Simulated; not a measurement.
## Simulated STM of H-type CrOS, 2 layers, 3R stacking

Aim: Tersoff-Hamann images and vacuum spectra of H-type CrOS, 2 layers, 3R stacking.

Program: an electronic-structure code. Level of theory: plane-wave DFT, r2SCAN-D4, built-in PAW, in the first sound run; inputs show where later runs differ. Results are calculated unless marked as measured.

**1. Set-up**

The cell holds 6 atoms: 2 S, 2 Cr and 2 O. Its edges and angles: a = 2.842 Å, b = 2.842 Å, c = 47.570 Å, α = 90.0°, β = 90.0°, γ = 120.0°. Vacuum lies along c.

**2. Relaxation**

The starting cell is a guess, so the in-plane lattice and the atoms are relaxed first, with the slab cut off from its images along the normal.

Input file input.yaml:

```yaml
crystal:
  lattice:
    - [2.841782, 0.0, 0.0]
    - [-1.420891, 2.461055404, 0.0]
    - [0.0, 0.0, 47.5698911335]
  atoms:
    - { symbol: S, position: [0.3333333333, 0.6666666667, 0.4130764131] }
    - { symbol: Cr, position: [0.0, 0.0, 0.4475874429] }
    - { symbol: O, position: [0.3333333333, 0.6666666667, 0.4689929919] }
    - { symbol: S, position: [0.6666666667, 0.3333333333, 0.5310070081] }
    - { symbol: Cr, position: [0.3333333333, 0.6666666667, 0.5655180378] }
    - { symbol: O, position: [0.6666666667, 0.3333333333, 0.5869235869] }
  periodic: [true, true, false]
kpoints:
  mp_grid: { grid: [11, 11, 1] }
hamiltonian:
  xc: r2scan
  dispersion: d4
scf:
  occupations: { method: fermi_dirac, width: 0.05 }
  convergence: { dr2_threshold: 1.0e-09 }
relax:
  f_tol: 0.015
  max_steps: 90
  cell: {}
output:
  write_potential: true
  write_density: true
  volumetric_format: npy
```

On the command line:

```console
dft run input.yaml --threads 2 --pin off --max-ram 3072MiB --backend cpu --events-out ev --progress --plain --runs-dir out
```

Numbers of over 12 decimals in the logs are rounded to 6 here.

The log of the run:

```text
Warning: relax.cell: scf.convergence.dr2_threshold = 1e-9 eV is looser than the 1.79754317934e-10 eV advised for a relaxation that steers and ends on the stress (1e-10 eV for each atom of the cell: 6, times the square of relax.cell.stress_2d_tol = 0.05 N/m over 18.3 Å (the atoms' height at the walk's start and 5 Å past either face), 2.737e-2 GPa, over a crystal's default 0.05). What an SCF threshold leaves in a stress goes as its square root, and in the free energy as the threshold itself, and one threshold admits the most on a small cell: [figures from the program's tests cut] Set scf.convergence.dr2_threshold to 1.79754317934e-10 eV or tighter. [rest of the remark cut]
Engine: dft, x86_64-unknown-linux-gnu
Pseudopotentials: kind: paw
Pseudopotential: S, paw, valence charge 6, recommended cutoff 500 eV (meta_gga), S.paw
Pseudopotential: Cr, paw, valence charge 14, recommended cutoff 500 eV (meta_gga), Cr.paw
Pseudopotential: O, paw, valence charge 6, recommended cutoff 500 eV (meta_gga), O.paw
Functional definition: r2SCAN
  parameter k0 = 0.174
  parameter k1 = 0.065
  parameter a1 = 4.9479
  exchange = r2scan_x(k0 = k0, k1 = k1, a1 = a1)
  correlation = r2scan_c
Crystal: 6 atoms, lattice volume = 332.693 Å³
Basis set: ecut = 500 eV, 8417 PW (Γ), exchange–correlation on 96×96×1440 points (64 copies of the dense FFT grid, shifted against one another)
Bands: 32, of which v1, the nominal top of the filled ones, is band 26 counted from 1 (25 counted from 0)
Symmetry: 6 space group operations
Space group: P3m1 (ITA 156), of the structure as read, at distance tolerance 6.9e-5 Å
k-points: 16 of 121 (time reversal used)
Non-local potential: S, projectors of the file, l = 0: 2, l = 1: 2, l = 2: 2
Non-local potential: Cr, projectors of the file, l = 0: 3, l = 1: 2, l = 2: 3, l = 3: 1
Non-local potential: O, projectors of the file, l = 0: 2, l = 1: 2, l = 2: 1
PAW form: soft (Blöchl's): semilocal exchange-correlation on the pseudo side does not see the compensation charge
PAW frozen core: S, regenerated for the run's functional (the file was generated under x = pbe(κ = 0.804, μ = 0.219515), c = pbe(β = 0.066725))
PAW frozen core: Cr, regenerated for the run's functional (the file was generated under x = pbe(κ = 0.804, μ = 0.219515), c = pbe(β = 0.066725))
PAW frozen core: O, regenerated for the run's functional (the file was generated under x = pbe(κ = 0.804, μ = 0.219515), c = pbe(β = 0.066725))
PAW one-centre angular grid: S, 302 points (default); XC on 160 Gauss nodes
PAW one-centre angular grid: Cr, 590 points (default); XC on 160 Gauss nodes
PAW one-centre angular grid: O, 302 points (default); XC on 160 Gauss nodes
Initial density: superposition of atomic densities (neutral atoms: chi_scale 0, normalization atom), corrected by the library's trained network
Initial wavefunctions: pseudopotential atomic-orbital guess
Functional: x = r2scan, c = r2scan; τ floored in thin density (d = 2e-4 eV/Å³)
SCF iter   1: F=—  HF=-9715.760522 eV  |F-HF|=—  |Δ(HF+E_count)|=         —  Δρ=1.35e-2  dr2=1.05e0  dr2_τ=2.05e-1  ethr=1.77e-3  ⟨swp⟩=15.0  Hψ=3984  notcnv=0
preconditioner: auto → LDOS  [insulator: Δε(μ)=0.165 eV  Ē_g=8.517 eV  σ=0.050 eV  W_gap=0.67  n_scr=30 (ndim 8)  ℏωp=12.2 eV  f_vac=0.755  D(μ)=0.75/eV (n_scr^D=8)  ε∞_Penn≈3.1  β→1.0]
SCF iter   2: F=—  HF=-9717.398861 eV  |F-HF|=—  |Δ(HF+E_count)|=    1.64e0  Δρ=6.49e-2  dr2=2.61e1  dr2_τ=5.61e-1  ethr=1.77e-3  ⟨swp⟩=4.2  Hψ=1459  notcnv=0  defer=3  recentre
SCF iter   3: F=—  HF=-9715.825988 eV  |F-HF|=—  |Δ(HF+E_count)|=    1.57e0  Δρ=8.73e-3  dr2=6.96e-1  dr2_τ=6.14e-3  ethr=1.77e-3  ⟨swp⟩=4.0  Hψ=1404  notcnv=0  defer=6
SCF iter   4: F=—  HF=-9715.854360 eV  |F-HF|=—  |Δ(HF+E_count)|=   2.84e-2  Δρ=8.35e-3  dr2=7.36e-1  dr2_τ=9.92e-3  ethr=1.34e-3  ⟨swp⟩=2.8  Hψ=820  notcnv=0  defer=4
SCF iter   5: F=—  HF=-9715.799387 eV  |F-HF|=—  |Δ(HF+E_count)|=   5.50e-2  Δρ=1.66e-3  dr2=1.44e-2  dr2_τ=8.05e-4  ethr=1.34e-3  ⟨swp⟩=3.1  Hψ=811  notcnv=0  defer=3
SCF iter   6: F=—  HF=-9715.802269 eV  |F-HF|=—  |Δ(HF+E_count)|=   2.88e-3  Δρ=1.16e-3  dr2=6.94e-3  dr2_τ=1.79e-4  ethr=2.78e-5  ⟨swp⟩=3.2  Hψ=1302  notcnv=0  defer=3
SCF iter   7: F=—  HF=-9715.801913 eV  |F-HF|=—  |Δ(HF+E_count)|=   3.56e-4  Δρ=5.92e-4  dr2=3.37e-3  dr2_τ=4.97e-5  ethr=1.33e-5  ⟨swp⟩=2.6  Hψ=728  notcnv=0  defer=3
SCF iter   8: F=—  HF=-9715.801967 eV  |F-HF|=—  |Δ(HF+E_count)|=   5.43e-5  Δρ=8.52e-5  dr2=6.40e-5  dr2_τ=5.93e-6  ethr=6.48e-6  ⟨swp⟩=2.1  Hψ=664  notcnv=0  defer=3
SCF iter   9: F=—  HF=-9715.801987 eV  |F-HF|=—  |Δ(HF+E_count)|=   1.97e-5  Δρ=8.44e-5  dr2=2.09e-5  dr2_τ=9.69e-7  ethr=1.23e-7  ⟨swp⟩=3.4  Hψ=1192  notcnv=0  defer=3
SCF iter  10: F=—  HF=-9715.801985 eV  |F-HF|=—  |Δ(HF+E_count)|=   1.96e-6  Δρ=3.07e-5  dr2=1.51e-5  dr2_τ=2.79e-7  ethr=4.01e-8  ⟨swp⟩=3.1  Hψ=935  notcnv=0  defer=3
SCF iter  11: F=—  HF=-9715.801985 eV  |F-HF|=—  |Δ(HF+E_count)|=   5.41e-7  Δρ=1.30e-5  dr2=9.32e-7  dr2_τ=2.30e-8  ethr=2.91e-8  ⟨swp⟩=1.2  Hψ=568  notcnv=0  defer=3
SCF iter  12: F=—  HF=-9715.802033 eV  |F-HF|=—  |Δ(HF+E_count)|=   4.77e-5  Δρ=5.61e-6  dr2=1.27e-7  dr2_τ=5.88e-9  ethr=1.79e-9  ⟨swp⟩=3.2  Hψ=1014  notcnv=0  defer=3
SCF iter  13: F=—  HF=-9715.802033 eV  |F-HF|=—  |Δ(HF+E_count)|=   2.11e-8  Δρ=4.28e-6  dr2=1.23e-7  dr2_τ=2.99e-9  ethr=2.44e-10  ⟨swp⟩=3.1  Hψ=1183  notcnv=0  defer=3
SCF iter  14: F=—  HF=-9715.802033 eV  |F-HF|=—  |Δ(HF+E_count)|=   1.66e-9  Δρ=2.35e-6  dr2=2.79e-8  dr2_τ=7.05e-10  ethr=2.37e-10  ⟨swp⟩=2.1  Hψ=608  notcnv=0  defer=3
SCF iter  15: F=—  HF=-9715.802033 eV  |F-HF|=—  |Δ(HF+E_count)|=  6.28e-10  Δρ=7.05e-7  dr2=2.39e-9  dr2_τ=8.58e-11  ethr=5.37e-11  ⟨swp⟩=2.5  Hψ=832  notcnv=0  defer=3
SCF iter  16: F=—  HF=-9715.802033 eV  |F-HF|=—  |Δ(HF+E_count)|=   2.20e-9  Δρ=3.35e-7  dr2=1.14e-9  dr2_τ=2.51e-11  ethr=1.92e-12  ⟨swp⟩=12.1  Hψ=4204  notcnv=0
SCF iter  17: F=-9715.802033 eV  HF=-9715.802033 eV  |F-HF|=1.93e-9  |Δ(HF+E_count)|=  1.20e-10  Δρ=1.58e-7  dr2=9.02e-11  dr2_τ=4.01e-12  ethr=1.92e-12  ⟨swp⟩=9.8  Hψ=3166  notcnv=0
SCF 1 converged in 17 iterations: F = -9715.802033 eV  dr2 = 9.02e-11
  greatest PAW one-centre occupation: 1.000 electrons in one spin orbital (limit 2), on the Cr atom at site 4 (counted from 0), in its partial waves of l = 0
relax step   1: F+E_penalty+E_count = -9715.80203310 eV  Δ(F+E_penalty+E_count) = +0.000e0 eV  max|allowed force component| = 1.800e0 eV/Å  Δτ_max = 0.0000 Å  P = -5.999 N/m  Ω = 332.693 Å³  fix = [c, alpha, beta]  reactions: c -0.000 N/m  (17 SCF iters, accepted)
Crystal: 6 atoms, lattice volume = 328.459 Å³
[...]
SCF 3 converged in 14 iterations: F = -9715.982252 eV  dr2 = 1.23e-10
relax step   3: F+E_penalty+E_count = -9715.98225180 eV  Δ(F+E_penalty+E_count) = -2.493e-2 eV  max|allowed force component| = 3.448e-1 eV/Å  Δτ_max = 0.1533 Å  P = +1.057 N/m  Ω = 325.682 Å³  energy of the carried Pulay correction = +8.343e-4 eV  fix = [c, alpha, beta]  reactions: c +0.000 N/m  (14 SCF iters, accepted)
[...]
relax step   4: F+E_penalty+E_count = -9715.99042956 eV  Δ(F+E_penalty+E_count) = -8.178e-3 eV  max|allowed force component| = 3.173e-2 eV/Å  Δτ_max = 0.0468 Å  P = +0.062 N/m  Ω = 326.223 Å³  energy of the carried Pulay correction = +7.694e-4 eV  fix = [c, alpha, beta]  reactions: c +0.000 N/m  (14 SCF iters, accepted)
[...]
relax step   5: F+E_penalty+E_count = -9715.99089861 eV  Δ(F+E_penalty+E_count) = -4.691e-4 eV  max|allowed force component| = 1.810e-2 eV/Å  Δτ_max = 0.0256 Å  P = -0.011 N/m  Ω = 326.427 Å³  energy of the carried Pulay correction = +7.448e-4 eV  fix = [c, alpha, beta]  reactions: c -0.000 N/m  (13 SCF iters, accepted)
[...]
relax step   6: F+E_penalty+E_count = -9715.99085748 eV  Δ(F+E_penalty+E_count) = +4.113e-5 eV  max|allowed force component| = 4.293e-2 eV/Å  Δτ_max = 0.0029 Å  P = +0.096 N/m  Ω = 326.427 Å³  energy of the carried Pulay correction = +7.449e-4 eV  fix = [c, alpha, beta]  (9 SCF iters, rejected (line search))
[...]
relax step   7: F+E_penalty+E_count = -9715.99091123 eV  Δ(F+E_penalty+E_count) = -1.263e-5 eV  max|allowed force component| = 7.271e-4 eV/Å  Δτ_max = 0.0014 Å  P = +0.005 N/m  Ω = 326.451 Å³  energy of the carried Pulay correction = +7.420e-4 eV  fix = [c, alpha, beta]  reactions: c +0.000 N/m  (9 SCF iters, accepted)
Initial wavefunctions: pseudopotential atomic-orbital guess (no wavefunctions were taken with the density)
iter 1 solved again at ethr=1.26e-7 eV; its pass at ethr=3.10e-3 eV (dr2=6.54e-5 eV) is discarded
SCF iter   1: F=—  HF=-9715.990109 eV  |F-HF|=—  |Δ(HF+E_count)|=         —  Δρ=2.40e-5  dr2=1.94e-7  dr2_τ=5.77e-7  ethr=1.26e-7  ⟨swp⟩=6.6  Hψ=6403  notcnv=0
preconditioner: auto → LDOS  [metal: Δε(μ)=0.020 eV  Ē_g=8.530 eV  σ=0.050 eV  W_gap=0.10  n_scr=30 (ndim 8)  ℏωp=12.3 eV  f_vac=0.762  D(μ)=1.16/eV (n_scr^D=12)  β→1.0]
SCF iter   2: F=—  HF=-9715.990174 eV  |F-HF|=—  |Δ(HF+E_count)|=   6.43e-5  Δρ=1.43e-5  dr2=8.37e-7  dr2_τ=1.89e-8  ethr=3.73e-10  ⟨swp⟩=4.4  Hψ=1634  notcnv=0
SCF iter   3: F=—  HF=-9715.990174 eV  |F-HF|=—  |Δ(HF+E_count)|=   1.16e-7  Δρ=2.42e-5  dr2=3.52e-6  dr2_τ=7.56e-8  ethr=3.73e-10  ⟨swp⟩=3.1  Hψ=1017  notcnv=0  recentre
SCF iter   4: F=—  HF=-9715.990174 eV  |F-HF|=—  |Δ(HF+E_count)|=   2.27e-7  Δρ=5.07e-6  dr2=2.26e-7  dr2_τ=6.07e-9  ethr=3.73e-10  ⟨swp⟩=3.0  Hψ=1138  notcnv=0
SCF iter   5: F=—  HF=-9715.990174 eV  |F-HF|=—  |Δ(HF+E_count)|=   1.53e-8  Δρ=2.81e-6  dr2=1.04e-7  dr2_τ=1.55e-9  ethr=3.73e-10  ⟨swp⟩=2.5  Hψ=743  notcnv=0
SCF iter   6: F=—  HF=-9715.990174 eV  |F-HF|=—  |Δ(HF+E_count)|=  6.29e-10  Δρ=1.24e-6  dr2=2.04e-8  dr2_τ=1.91e-10  ethr=2.00e-10  ⟨swp⟩=1.6  Hψ=548  notcnv=0
SCF iter   7: F=—  HF=-9715.990174 eV  |F-HF|=—  |Δ(HF+E_count)|=   1.07e-8  Δρ=5.52e-7  dr2=3.34e-9  dr2_τ=5.58e-11  ethr=3.91e-11  ⟨swp⟩=2.8  Hψ=786  notcnv=0
SCF iter   8: F=-9715.990174 eV  HF=-9715.990174 eV  |F-HF|=4.69e-9  |Δ(HF+E_count)|=   3.39e-9  Δρ=1.83e-7  dr2=1.28e-10  dr2_τ=9.07e-12  ethr=1.92e-12  ⟨swp⟩=12.4  Hψ=4618  notcnv=0
SCF 8 converged in 8 iterations: F = -9715.990174 eV  dr2 = 1.28e-10
relax step   8: F+E_penalty+E_count = -9715.99017368 eV  Δ(F+E_penalty+E_count) = +7.376e-4 eV  max|allowed force component| = 7.218e-4 eV/Å  Δτ_max = 0.0000 Å  P = +0.007 N/m  Ω = 326.451 Å³  fix = [c, alpha, beta]  reactions: c +0.000 N/m  stress off target by 7.23e-3 N/m on what of the cell is left free  SCF on the basis re-selected at this cell (its energy is not comparable with the rows above)  (8 SCF iters)
basis re-selected at this cell: Δ(F+E_penalty+E_count) = +7.376e-4 eV, ΔP = +0.002 N/m vs the last step (what re-selecting the basis moved, of the pressure what is left beyond the Pulay correction that the steps carried, after the strain that the cell walked since its last selection, with what the two solves' SCF thresholds leave and, on support functions, any second-order correction that the steps lacked; it is no m [...]
WARN: The output density's exchange-correlation potential varies sharply where the density is thin. Do not read a vacuum level from v_tot or v_xc, or from such a field of the output density. On a cell that repeats whose density bears no net charge and no dipole along the vacuum's axis use v_es (v_loc + v_h of the components); under efield.dipole_correction with no amplitude use v_es + v_field, which holds any externa [...]
SCF converged after 8 iterations
Free energy (F): -9715.990174 eV
Harris-Foulkes:  -9715.990174 eV  (|F-HF|=4.69e-9)
Internal energy: -9715.981166 eV  (E = F + TS)
E sigma→0 (E₀):  -9715.985670 eV
Entropy (-TS):   -0.009008 eV (-1.501 meV/atom)
Fermi energy:    -5.837811 eV
--- Per-component energies (eV) ---
  E_band       = -1416.191340
  E_kinetic    = 1254.568028
  E_local      = -310771.256541  (includes V_loc(G=0)·N_el)
  E_nonlocal   = 306.466778
  E_hartree    = 154560.103227
  E_xc         = -606.735155
  E_vxc        = -803.048724  (∫ρ·V_xc dr)
  E_paw        = -3939.570160  (= ΣΔE_a)
  E_vpaw       = -571.169286  (= ΣTr[D̂ρ^β])
  E_aug_tail   = 0.002508  (compensation charges beyond the density's cutoff)
  E_vtau       = 48.041056  (kinetic-family band-sum trace: ∫τ·v_τ [+ j·A + Jᵃ·Aᵃ] dr)
  E_ewald      = 149481.845387
  E_disp       = -0.577168  (pairwise vdW)
  E_core_change = -0.828070  (= ΣΔE_core)
  E_smearing   = -0.009008  (= −TS)
  E_closure    = -0.000000  (closes the sum)
  Σ components = -9715.990174   (vs F -9715.990174, Δ=0.00e0)
--- Forces (eV/Å), atoms counted from 1 ---
  atom   1  S      0.00000000     0.00000000    -0.00019032
  atom   2  Cr     0.00000000    -0.00000000    -0.00071988
  atom   3  O      0.00000000     0.00000000    -0.00034565
  atom   4  S      0.00000000    -0.00000000     0.00062951
  atom   5  Cr     0.00000000    -0.00000000     0.00028293
  atom   6  O      0.00000000     0.00000000     0.00035469
  max |Σ_I F_I| component: 1.13e-5 eV/Å
--- 2D stress c σ (N/m, compression-positive) ---
        0.007226       0.000000      -0.000000
        0.000000       0.007226       0.000000
       -0.000000       0.000000       0.000000
  P = ½ c Tr σ = 0.0072 N/m
--- Band table (eV; the first three rows and the last of 16) ---
  k-point 0: bands = [... 22 lower, -7.6745, -7.6745, -6.1604, -5.6904, -4.5060, -4.5060, -4.0263, -4.0263, ... 2 higher]
  k-point 1: bands = [... 22 lower, -7.9162, -7.7939, -6.3012, -5.8362, -4.5454, -4.4717, -4.0897, -3.9886, ... 2 higher]
  k-point 2: bands = [... 22 lower, -8.4300, -8.0190, -6.7509, -6.2664, -4.8347, -4.5704, -4.4384, -4.2321, ... 2 higher]
  k-point 15: bands = [... 22 lower, -9.0970, -8.5360, -7.2287, -6.8238, -5.8559, -5.4828, -4.5703, -4.2250, ... 2 higher]
  the weakly bound empty levels are not read free of the cell's end (no_gap_told)
--- Relaxed structure (7 steps of the walk, 6 accepted, 1 SCFs on fresh bases) ---
  F+E_penalty+E_count = -9715.99017368 eV   max|allowed force component| = 7.218e-4 eV/Å   (the final SCF, on the basis selected at the relaxed cell)
  cell:  # Å, volume = 326.4509 Å³
    - [2.814994, 0.0, 0]
    - [-1.407497, 2.437857, 0]
    - [0, 0, 47.5698911335]
  atoms:
    - { symbol: S, position: [0.333333, 0.666667, 0.416207] }
    - { symbol: Cr, position: [-1.8139419371004984e-17, -3.319488589627776e-17, 0.448606] }
    - { symbol: O, position: [0.333333, 0.666667, 0.470913] }
    - { symbol: S, position: [0.666667, 0.333333, 0.530080] }
    - { symbol: Cr, position: [0.333333, 0.666667, 0.562668] }
    - { symbol: O, position: [0.666667, 0.333333, 0.584632] }
```

Elapsed: 71 s, on 2 threads of AMD EPYC 9R45, shared host; peak memory 1.4 GiB.

This run has no spin polarisation, although Cr can carry a moment.

The steps of the relaxation:

| step | energy less that of the first step (eV) | largest force component (eV/Å) | volume (Å³) |
| --- | --- | --- | --- |
| 1 | 0.0000 | 1.7998 | 332.69 |
| 2 | -0.1553 | 0.8624 | 328.46 |
| 3 | -0.1802 | 0.3448 | 325.68 |
| 4 | -0.1884 | 0.0317 | 326.22 |
| 5 | -0.1889 | 0.0181 | 326.43 |
| 6 | -0.1888 | 0.0429 | 326.43 |
| 7 | -0.1889 | 0.0007 | 326.45 |
| 8* | -0.1881 | 0.0007 | 326.45 |

Relaxation steps marked * repeat the geometry before them on a plane-wave basis chosen anew for their cell, so energy and pressure can jump there. Relaxation step 6 was tried and not accepted.

Forces are held to the 6 operations that the run works with; a distortion that breaks them can't arise in this run.

| cell as run | before | after | change |
| --- | --- | --- | --- |
| a (Å) | 2.842 | 2.815 | -0.9 % |
| b (Å) | 2.842 | 2.815 | -0.9 % |

The atoms that moved most (Å, along periodic axes as changes of fractional coordinates times the final cell, across vacuum about the mean position):

| atom | dx | dy | dz | length |
| --- | --- | --- | --- | --- |
| S1 | 0.000 | 0.000 | 0.149 | 0.149 |
| Cr5 | 0.000 | 0.000 | -0.136 | 0.136 |
| O6 | 0.000 | 0.000 | -0.109 | 0.109 |
| O3 | 0.000 | 0.000 | 0.091 | 0.091 |
| Cr2 | 0.000 | 0.000 | 0.048 | 0.048 |
| S4 | 0.000 | 0.000 | -0.044 | 0.044 |

The relaxed structure:

```xyz
6
Lattice="2.8150 0.0000 0.0000 -1.4075 2.4379 0.0000 0.0000 0.0000 47.5699" Properties=species:S:1:pos:R:3
S     0.0000    1.6252   19.7989
Cr    0.0000    0.0000   21.3401
O     0.0000    1.6252   22.4013
S     1.4075    0.8126   25.2158
Cr    0.0000    1.6252   26.7660
O     1.4075    0.8126   27.8109
```

This step gave:

- energy at zero smearing: -9715.9857 eV

The lattice constant a goes from 2.842 to 2.815 Å.

[end of part 1 of 3]

[Logs are printed without paths, hosts, clocks, repeated set-up lines and the standing remarks that a program may print on its own settings, such as how far it seeks lower states.]

[Hosts, paths, dates, database ids (printed as entryN), source tags and the programs' standing remarks are cut or masked in the printed files.]
